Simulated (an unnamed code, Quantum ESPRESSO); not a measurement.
# Mode couplings of CdPd in the L10 ordering in a second program, part 2 of 6

Each step names its level of theory.

So far. Step 2 (Relaxing tightly for phonons): The largest force is now zero by symmetry and the largest stress component 0.0013 GPa. Step 3 (Second program, ground state): With these potentials, mesh and smearing the cell is at 0.50 GPa. The relaxed cell has a = 3.001, c = 3.657 Å (conventional setting).

The structure was built from a prototype and need not be the compound's stable phase.

### 4. Phonons and couplings with ph.x: Methfessel–Paxton smearing of 0.2 eV

Level of this step: DFT PBEsol, scalar-relativistic, plane waves, GBRV ultrasoft pseudopotentials (Quantum ESPRESSO).

ph.x gives each mode's frequency and linewidth; λ of a mode follows from Gaussian double-delta sums over the k mesh, here at four widths.

File ph.in:

```
phonons and couplings
&inputph
   prefix = 'x'
   outdir = './tmp'
   tr2_ph = 1.0d-15
   fildyn = 'x.dyn'
   fildvscf = 'dvscf'
   ldisp = .true.
   nq1 = 2
   nq2 = 2
   nq3 = 2
   electron_phonon = 'simple'
   el_ph_ngauss = 0
   el_ph_sigma = 0.00734986
   el_ph_nsigma = 4
   alpha_mix(1) = 0.5
   amass(1) = 112.414
   amass(2) = 106.42
/
```

Run with:

```
$ OMP_NUM_THREADS=1 mpirun -n 4 ph.x -nk 4 -in ph.in > ph.x.log
```

Log:

```text
[banner, memory and clock lines left out]
Program PHONON v.7.5

     ./tmp/x.save/

     IMPORTANT: XC functional enforced from input :
     Exchange-correlation= PBESOL
                           (   1   4  10   8   0   0   0)
     Any further DFT definition will be discarded
     Please, verify this is what you really want

     G-vector sticks info

     negative rho (up, down):  9.811E-02 0.000E+00
     Reading collected, re-writing distributed wavefunctions in ./tmp/

     Dynamical matrices for ( 2, 2, 2)  uniform grid of q-points
     (   6 q-points):
       N         xq(1)         xq(2)         xq(3)
       1   0.000000000   0.000000000   0.000000000
       2   0.000000000   0.000000000  -0.410326399
       3   0.000000000  -0.500000000   0.000000000
       4   0.000000000  -0.500000000  -0.410326399
       5  -0.500000000  -0.500000000   0.000000000
       6  -0.500000000  -0.500000000  -0.410326399

     Number and degeneracy of irreps per q-point
       N         xq(1)         xq(2)         xq(3)   N irreps
       1   0.000000000   0.000000000   0.000000000       4
        1   1   2   2
       2   0.000000000   0.000000000  -0.410326399       4
        1   2   1   2
       3   0.000000000  -0.500000000   0.000000000       6
     No degeneracy
       4   0.000000000  -0.500000000  -0.410326399       6
     No degeneracy
       5  -0.500000000  -0.500000000   0.000000000       4
        1   1   2   2
       6  -0.500000000  -0.500000000  -0.410326399       4
        1   2   1   2

     Saving dvscf to file. Distribute only q points, not irreducible representations.

     Calculation of q =    0.0000000   0.0000000   0.0000000

     phonons and couplings

     bravais-lattice index     =            6
     lattice parameter (alat)  =       5.6717  a.u.
     unit-cell volume          =     222.3163 (a.u.)^3
     number of atoms/cell      =            2
     number of atomic types    =            2
     kinetic-energy cut-off    =      45.0000  Ry
     charge density cut-off    =     360.0000  Ry
     convergence threshold     =      1.0E-15
     beta                      =       0.5000
     number of iterations used =            4
     Exchange-correlation= PBESOL
                           (   1   4  10   8   0   0   0)

     celldm(1)=    5.67166  celldm(2)=    0.00000  celldm(3)=    1.21854
     celldm(4)=    0.00000  celldm(5)=    0.00000  celldm(6)=    0.00000

     crystal axes: (cart. coord. in units of alat)
               a(1) = (  1.0000  0.0000  0.0000 )
               a(2) = (  0.0000  1.0000  0.0000 )
               a(3) = (  0.0000  0.0000  1.2185 )

     reciprocal axes: (cart. coord. in units 2 pi/alat)
               b(1) = (  1.0000  0.0000  0.0000 )
               b(2) = (  0.0000  1.0000  0.0000 )
               b(3) = (  0.0000  0.0000  0.8207 )

     Atoms inside the unit cell:

     Cartesian axes

     site n.  atom      mass           positions (alat units)
        1  Cd    112.4140   tau(    1) = (    0.00000    0.00000    0.00000  )
        2  Pd    106.4200   tau(    2) = (    0.50000    0.50000    0.60927  )

     Computing dynamical matrix for
                    q = (   0.0000000   0.0000000   0.0000000 )

     17 Sym.Ops. (with q -> -q+G )

     G cutoff =  293.3346  (  25605 G-vectors)     FFT grid: ( 36, 36, 45)
     G cutoff =  146.6673  (   8997 G-vectors)  smooth grid: ( 25, 25, 30)

     number of k points=    60  Methfessel-Paxton smearing, width (Ry)=  0.0147

     PseudoPot. # 1 for Cd read from file:
     ./pseudo/Cd.upf
     Pseudo is Ultrasoft + core correction, Zval = 12.0
     Using radial grid of  889 points,  6 beta functions with:
                l(1) =   0
                l(2) =   0
                l(3) =   1
                l(4) =   1
                l(5) =   2
                l(6) =   2
     Q(r) pseudized with  6 coefficients,  rinner =    1.000   1.000   1.000
                                                       1.000   1.000

     PseudoPot. # 2 for Pd read from file:
     ./pseudo/Pd.upf
     Pseudo is Ultrasoft + core correction, Zval = 16.0
     Using radial grid of  887 points,  6 beta functions with:
                l(1) =   0
                l(2) =   0
                l(3) =   1
                l(4) =   1
                l(5) =   2
                l(6) =   2
     Q(r) pseudized with  8 coefficients,  rinner =    1.130   1.130   1.130
                                                       1.130   1.130

     Mode symmetry, D_4h(4/mmm) point group:

     Atomic displacements:
     There are    4 irreducible representations

     Representation     1      1 modes -  To be done

     Representation     2      1 modes -  To be done

     Representation     3      2 modes -  To be done

     Representation     4      2 modes -  To be done

     Alpha used in Ewald sum =   2.8000

     negative rho (up, down):  9.811E-02 0.000E+00

     Representation #   1 mode #   1

     Self-consistent Calculation

     Pert. #  1: Fermi energy shift (Ry) =     0.0000E+00     0.0000E+00

      thresh= 1.000E-02 alpha_mix =  0.500 |ddv_scf|^2 =  4.814E-05

     Pert. #  1: Fermi energy shift (Ry) =     0.0000E+00     0.0000E+00

      thresh= 6.938E-04 alpha_mix =  0.500 |ddv_scf|^2 =  2.580E-06

     Pert. #  1: Fermi energy shift (Ry) =     0.0000E+00     0.0000E+00

      thresh= 1.606E-04 alpha_mix =  0.500 |ddv_scf|^2 =  2.007E-08

     Pert. #  1: Fermi energy shift (Ry) =     0.0000E+00     0.0000E+00

      thresh= 1.417E-05 alpha_mix =  0.500 |ddv_scf|^2 =  7.368E-10

     Pert. #  1: Fermi energy shift (Ry) =     0.0000E+00     0.0000E+00

      thresh= 2.714E-06 alpha_mix =  0.500 |ddv_scf|^2 =  8.085E-12

     Pert. #  1: Fermi energy shift (Ry) =     0.0000E+00     0.0000E+00

      thresh= 2.843E-07 alpha_mix =  0.500 |ddv_scf|^2 =  6.338E-13

     Pert. #  1: Fermi energy shift (Ry) =     0.0000E+00     0.0000E+00

      thresh= 7.961E-08 alpha_mix =  0.500 |ddv_scf|^2 =  6.860E-15

     Pert. #  1: Fermi energy shift (Ry) =     0.0000E+00     0.0000E+00

      thresh= 8.282E-09 alpha_mix =  0.500 |ddv_scf|^2 =  1.286E-15

     Pert. #  1: Fermi energy shift (Ry) =     0.0000E+00     0.0000E+00

      thresh= 3.586E-09 alpha_mix =  0.500 |ddv_scf|^2 =  4.310E-18

     End of self-consistent calculation

     Convergence has been achieved

     Representation #   2 mode #   2

     Self-consistent Calculation

     Pert. #  1: Fermi energy shift (Ry) =     0.0000E+00     0.0000E+00

      thresh= 1.000E-02 alpha_mix =  0.500 |ddv_scf|^2 =  1.026E-04

     Pert. #  1: Fermi energy shift (Ry) =     0.0000E+00     0.0000E+00

      thresh= 1.013E-03 alpha_mix =  0.500 |ddv_scf|^2 =  4.568E-06

[...]
PseudoPot. # 2 for Pd read from file:
     ./pseudo/Pd.upf
     Pseudo is Ultrasoft + core correction, Zval = 16.0
     Using radial grid of  887 points,  6 beta functions with:
[...]
Q(r) pseudized with  8 coefficients,  rinner =    1.130   1.130   1.130
                                                       1.130   1.130

     atomic species   valence    mass     pseudopotential
     Cd               12.00   112.41400     Cd( 1.00)
     Pd               16.00   106.42000     Pd( 1.00)

     16 Sym. Ops., with inversion, found

   Cartesian axes

     site n.     atom                  positions (alat units)
         1        Cd     tau(   1) = (   0.0000000   0.0000000   0.0000000  )
         2        Pd     tau(   2) = (   0.5000000   0.5000000   0.6092711  )

     number of k points=   120  Methfessel-Paxton smearing, width (Ry)=  0.0147

     Number of k-points >= 100: set verbosity='high' to print them.

     Dense  grid:    25605 G-vectors     FFT dimensions: (  36,  36,  45)

     Smooth grid:     8997 G-vectors     FFT dimensions: (  25,  25,  30)

     The potential is recalculated from file :
     ./tmp/_ph0/x.q_6/x.save/charge-density

     negative rho (up, down):  9.811E-02 0.000E+00
     Starting wfcs are   21 atomic +    3 random wfcs

     Band Structure Calculation
     Davidson diagonalization with overlap

     ethr =  3.57E-11,  avg # of iterations = 23.4

     End of band structure calculation

     Number of k-points >= 100: set verbosity='high' to print the bands.

     the Fermi energy is    15.9720 ev

     Writing config to output data dir ./tmp/_ph0/x.q_6/x.save/ :
     XML data file

     phonons and couplings

     bravais-lattice index     =            6
     lattice parameter (alat)  =       5.6717  a.u.
     unit-cell volume          =     222.3163 (a.u.)^3
     number of atoms/cell      =            2
     number of atomic types    =            2
     kinetic-energy cut-off    =      45.0000  Ry
     charge density cut-off    =     360.0000  Ry
     convergence threshold     =      1.0E-15
     beta                      =       0.5000
     number of iterations used =            4
     Exchange-correlation= PBESOL
                           (   1   4  10   8   0   0   0)

     celldm(1)=    5.67166  celldm(2)=    0.00000  celldm(3)=    1.21854
     celldm(4)=    0.00000  celldm(5)=    0.00000  celldm(6)=    0.00000

     crystal axes: (cart. coord. in units of alat)
               a(1) = (  1.0000  0.0000  0.0000 )
               a(2) = (  0.0000  1.0000  0.0000 )
               a(3) = (  0.0000  0.0000  1.2185 )

     reciprocal axes: (cart. coord. in units 2 pi/alat)
               b(1) = (  1.0000  0.0000  0.0000 )
               b(2) = (  0.0000  1.0000  0.0000 )
               b(3) = (  0.0000  0.0000  0.8207 )

     Atoms inside the unit cell:

     Cartesian axes

     site n.  atom      mass           positions (alat units)
        1  Cd    112.4140   tau(    1) = (    0.00000    0.00000    0.00000  )
        2  Pd    106.4200   tau(    2) = (    0.50000    0.50000    0.60927  )

     Computing dynamical matrix for
                    q = (  -0.5000000  -0.5000000  -0.4103264 )

     17 Sym.Ops. (with q -> -q+G )

     G cutoff =  293.3346  (  25605 G-vectors)     FFT grid: ( 36, 36, 45)
     G cutoff =  146.6673  (   8997 G-vectors)  smooth grid: ( 25, 25, 30)

     number of k points=   120  Methfessel-Paxton smearing, width (Ry)=  0.0147

     PseudoPot. # 1 for Cd read from file:
     ./pseudo/Cd.upf
     Pseudo is Ultrasoft + core correction, Zval = 12.0
     Using radial grid of  889 points,  6 beta functions with:
[...]
l(5) =   2
                l(6) =   2
     Q(r) pseudized with  6 coefficients,  rinner =    1.000   1.000   1.000
                                                       1.000   1.000

     PseudoPot. # 2 for Pd read from file:
     ./pseudo/Pd.upf
     Pseudo is Ultrasoft + core correction, Zval = 16.0
     Using radial grid of  887 points,  6 beta functions with:
                l(1) =   0
                l(2) =   0
                l(3) =   1
                l(4) =   1
                l(5) =   2
                l(6) =   2
     Q(r) pseudized with  8 coefficients,  rinner =    1.130   1.130   1.130
                                                       1.130   1.130

     Mode symmetry, D_4h(4/mmm) point group:

     Atomic displacements:
     There are    4 irreducible representations

     Representation     1      1 modes -  To be done

     Representation     2      2 modes -  To be done

     Representation     3      1 modes -  To be done

     Representation     4      2 modes -  To be done

     Alpha used in Ewald sum =   2.8000

     negative rho (up, down):  9.811E-02 0.000E+00

     Representation #   1 mode #   1

     Self-consistent Calculation

[...]
End of self-consistent calculation

     Convergence has been achieved

     Representation #   2 modes #   2   3

     Self-consistent Calculation

[...]
End of self-consistent calculation

     Convergence has been achieved

     Representation #   3 mode #   4

     Self-consistent Calculation

[...]
thresh= 3.867E-09 alpha_mix =  0.500 |ddv_scf|^2 =  1.319E-16

     End of self-consistent calculation

     Convergence has been achieved

     Representation #   4 modes #   5   6

     Self-consistent Calculation

      thresh= 1.000E-02 alpha_mix =  0.500 |ddv_scf|^2 =  1.531E-05

      thresh= 3.913E-04 alpha_mix =  0.500 |ddv_scf|^2 =  4.576E-07

      thresh= 6.764E-05 alpha_mix =  0.500 |ddv_scf|^2 =  2.565E-09

      thresh= 5.065E-06 alpha_mix =  0.500 |ddv_scf|^2 =  2.998E-11

      thresh= 5.476E-07 alpha_mix =  0.500 |ddv_scf|^2 =  9.784E-13

      thresh= 9.891E-08 alpha_mix =  0.500 |ddv_scf|^2 =  6.506E-14

      thresh= 2.551E-08 alpha_mix =  0.500 |ddv_scf|^2 =  4.450E-16

     End of self-consistent calculation

     Convergence has been achieved

     Number of q in the star =    1
     List of q in the star:
          1  -0.500000000  -0.500000000  -0.410326399

     Diagonalizing the dynamical matrix

     q = (   -0.500000000  -0.500000000  -0.410326399 )

 **************************************************************************
     freq (    1) =       3.865003 [THz] =     128.922635 [cm-1]
     freq (    2) =       3.988281 [THz] =     133.034746 [cm-1]
     freq (    3) =       4.217985 [THz] =     140.696836 [cm-1]
     freq (    4) =       4.217985 [THz] =     140.696836 [cm-1]
     freq (    5) =       4.655435 [THz] =     155.288611 [cm-1]
     freq (    6) =       4.655435 [THz] =     155.288611 [cm-1]
 **************************************************************************

     Mode symmetry, D_4h(4/mmm) point group:

     freq (   1-   1) =        128.9  [cm-1]   --> B_2g X_3  M_3
     freq (   2-   2) =        133.0  [cm-1]   --> A_2u X_4' M_4'
     freq (   3-   4) =        140.7  [cm-1]   --> E_g  X_5  M_5
     freq (   5-   6) =        155.3  [cm-1]   --> E_u  X_5' M_5'

     Gaussian Broadening:   0.007 Ry, ngauss=   0
     DOS =  2.320260 states/spin/Ry/Unit Cell at Ef= 15.965155 eV
     double delta at Ef =  0.002002
[...]
Gaussian Broadening:   0.015 Ry, ngauss=   0
     DOS =  2.264033 states/spin/Ry/Unit Cell at Ef= 16.000698 eV
     double delta at Ef =  4.353377
[...]
Gaussian Broadening:   0.022 Ry, ngauss=   0
     DOS =  2.952362 states/spin/Ry/Unit Cell at Ef= 16.012472 eV
     double delta at Ef = 12.246386
[...]
lambda(    5)=  0.0077   gamma=    0.47 GHz
     lambda(    6)=  0.0077   gamma=    0.47 GHz

     Gaussian Broadening:   0.029 Ry, ngauss=   0
     DOS =  3.389215 states/spin/Ry/Unit Cell at Ef= 16.017751 eV
     double delta at Ef = 17.800001
     lambda(    1)=  0.0641   gamma=    3.10 GHz
     lambda(    2)=  0.0073   gamma=    0.38 GHz
     lambda(    3)=  0.0095   gamma=    0.55 GHz
     lambda(    4)=  0.0095   gamma=    0.55 GHz
     lambda(    5)=  0.0134   gamma=    0.94 GHz
     lambda(    6)=  0.0134   gamma=    0.94 GHz
```

Numbers from this step:

| Quantity | Value |
| --- | --- |
| highest frequency, solved or plainly interpolated | 198.2 cm⁻¹ |
| omega log against width | 16.32, 15.45, 14.44, 13.52 meV, at widths 0.1 to 0.4 eV |

As ph.x prints them, no sum rule imposed; at the zone centre the sum is no linewidth. Double-delta sums:

```tsv
q1	q2	q3	star	mode	omega (meV)	lambda_q, sigma 0.1 eV	lambda_q, sigma 0.2 eV	lambda_q, sigma 0.3 eV	lambda_q, sigma 0.4 eV	half width at sigma 0.2 (meV)
0	0	0	1	1	-0.3844	0	0	0	0	4.14e-5
0	0	0	1	2	-0.3844	0	0	0	0	4.14e-5
0	0	0	1	3	-0.2659	0	0	0	0	0
0	0	0	1	4	18.78	0	0	0	1.00e-4	0
0	0	0	1	5	18.78	0	0	0	1.00e-4	0
0	0	0	1	6	23.61	5.00e-4	0.0091	0.0112	0.0109	0.002647
0	0	-0.5	1	1	13.07	0	0.0019	0.0171	0.0272	1.65e-4
0	0	-0.5	1	2	13.07	0	0.0019	0.0171	0.0272	1.65e-4
0	0	-0.5	1	3	13.42	0	5.00e-4	0.0018	0.0021	4.14e-5
0	0	-0.5	1	4	13.42	0	5.00e-4	0.0018	0.0021	4.14e-5
0	0	-0.5	1	5	16.99	0	0.0033	0.0098	0.0101	4.96e-4
0	0	-0.5	1	6	19.64	0	0.0158	0.0374	0.0369	0.003184
0	-0.5	0	2	1	12.84	0	0	4.00e-4	0.0014	0
0	-0.5	0	2	2	13.47	0	0.0058	0.0204	0.0304	5.38e-4
0	-0.5	0	2	3	16.29	0	0	2.00e-4	9.00e-4	0
0	-0.5	0	2	4	16.51	0	3.00e-4	0.002	0.0054	4.14e-5
0	-0.5	0	2	5	18.38	0.0064	0.0236	0.0304	0.0319	0.004177
0	-0.5	0	2	6	21.29	0.0076	0.0266	0.0354	0.0405	0.006286
0	-0.5	-0.5	2	1	6.068	0	7.00e-4	0.0202	0.0561	0
0	-0.5	-0.5	2	2	8.816	0	0.0114	0.0218	0.0246	4.55e-4
0	-0.5	-0.5	2	3	12.54	0	0.0051	0.0139	0.0163	4.14e-4
0	-0.5	-0.5	2	4	14.19	0	7.00e-4	0.0137	0.0292	8.27e-5
0	-0.5	-0.5	2	5	23.77	0	1.00e-4	0.001	0.0022	4.14e-5
0	-0.5	-0.5	2	6	24.58	0	0.0023	0.0046	0.0058	7.44e-4
-0.5	-0.5	0	1	1	11.83	0.0115	0.0417	0.0438	0.0426	0.00306
-0.5	-0.5	0	1	2	11.83	0.0115	0.0417	0.0438	0.0426	0.00306
-0.5	-0.5	0	1	3	15.23	0.001	0.0185	0.0229	0.0233	0.002233
-0.5	-0.5	0	1	4	17.61	4.00e-4	0.0071	0.0089	0.0092	0.001158
-0.5	-0.5	0	1	5	23.78	0.0025	0.0081	0.0077	0.007	0.002399
-0.5	-0.5	0	1	6	23.78	0.0025	0.0081	0.0077	0.007	0.002399
-0.5	-0.5	-0.5	1	1	15.98	0	0.0386	0.0626	0.0641	0.00517
-0.5	-0.5	-0.5	1	2	16.49	0	4.00e-4	0.0044	0.0073	4.14e-5
-0.5	-0.5	-0.5	1	3	17.44	0	2.00e-4	0.0028	0.0095	4.14e-5
-0.5	-0.5	-0.5	1	4	17.44	0	2.00e-4	0.0028	0.0095	4.14e-5
-0.5	-0.5	-0.5	1	5	19.25	0	7.00e-4	0.0077	0.0134	1.24e-4
-0.5	-0.5	-0.5	1	6	19.25	0	7.00e-4	0.0077	0.0134	1.24e-4
```

Mean over the q mesh without its centre; few wavevectors enter, so none of the widths can be taken as converged. Coupling constant λ, lambda against Gaussian width:

```tsv
Gaussian width (eV)	coupling constant λ, lambda
0.100	0.0082
0.200	0.0490
0.300	0.0908
0.400	0.121
```

λ runs from 0.0082 at 0.1 eV to 0.121 at 0.4 eV.

[end of part 2 of 6]

[Logs are printed without paths, hosts, clocks, repeated set-up lines and the standing remarks that a program may print on its own settings, such as how far it seeks lower states.]

[Hosts, paths, dates, database ids (printed as entryN), source tags and the programs' standing remarks are cut or masked in the printed files.]
